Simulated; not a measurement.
Entries from a set of simulations; values are calculated unless marked as measured.

### (TiC)1(HfN)2 [001] superlattice, started as rocksalt type: phonons and vibrational spectra

It takes space group I4/mmm (No. 139, tetragonal). The conventional cell has a = 3.129 Å, b = 3.129 Å, c = 13.544 Å, α = 90.00°, β = 90.00°, γ = 90.00°. Nearest to C lie 2 Hf at 2.18 Å and 4 Ti at 2.21 Å. Nearest to Hf lie 1 C at 2.18 Å and 5 N at 2.21 to 2.34 Å. Nearest to N lie 5 Hf at 2.21 to 2.34 Å and 1 Ti at 2.26 Å. Nearest to Ti lie 4 C at 2.21 Å and 2 N at 2.26 Å. Farther neighbours and most contacts between anions are not listed.

```
C Hf N Ti
1.0
     2.21236    2.21236    0.00000
    -2.21236    2.21236    0.00000
     2.21236    0.00000    6.77186
C Hf N Ti
1 2 2 1
Direct
  0.50000 0.50000 0.00000
  0.33937 0.66063 0.32127
  0.66063 0.33937 0.67873
  0.83332 0.16668 0.33337
  0.16668 0.83332 0.66663
  0.00000 0.00000 0.00000
```

```
method                                                  : DFT PBEsol, scalar-relativistic, plane waves, PAW
program                                                 : unnamed code
settings of one run                                     : cutoff 420 eV, 12×12×12 k-mesh, Methfessel-Paxton occupations, smearing width 0.2 eV
cost                                                    : 4 runs, 6.7 min in all on 8 threads of Arm Neoverse V1, shared host (the runs of this entry)
notes                                                   : The structure was built from a prototype and need not be the compound’s stable phase. The program’s warnings: symmetry narrowed by fft grid. With no gap, or one that is small against the smearing, the frequencies hang on the k mesh and the smearing, most of all near Kohn anomalies. Spin-orbit coupling is left out, which can matter for the heavy elements here. The starting cell was built on a prototype and not taken from a measurement, so the phase need not exist. These are harmonic frequencies at zero temperature: anharmonic shifts, linewidths and thermal expansion are left out.
space group after relaxation (within 0.01 Å)            : I4/mmm
volume per atom                                         : 11.0 Å³
electronic character                                    : no gap on this mesh
highest optical mode at the zone centre (no LO-TO term) : 688 cm⁻¹
lowest optical zone-centre mode                         : 125 cm⁻¹
imaginary modes at Γ (the only wavevector solved)       : none
```

The structure is stable against zone-centre distortions, since no mode there is imaginary; other wavevectors were not solved, so zone-boundary instabilities are untested. The optical modes at Γ span 125 to 688 cm⁻¹.

[Logs are printed without paths, hosts, clocks, repeated set-up lines and the standing remarks that a program may print on its own settings, such as how far it seeks lower states.]

[Hosts, paths, dates, database ids (printed as entryN), source tags and the programs' standing remarks are cut or masked in the printed files.]
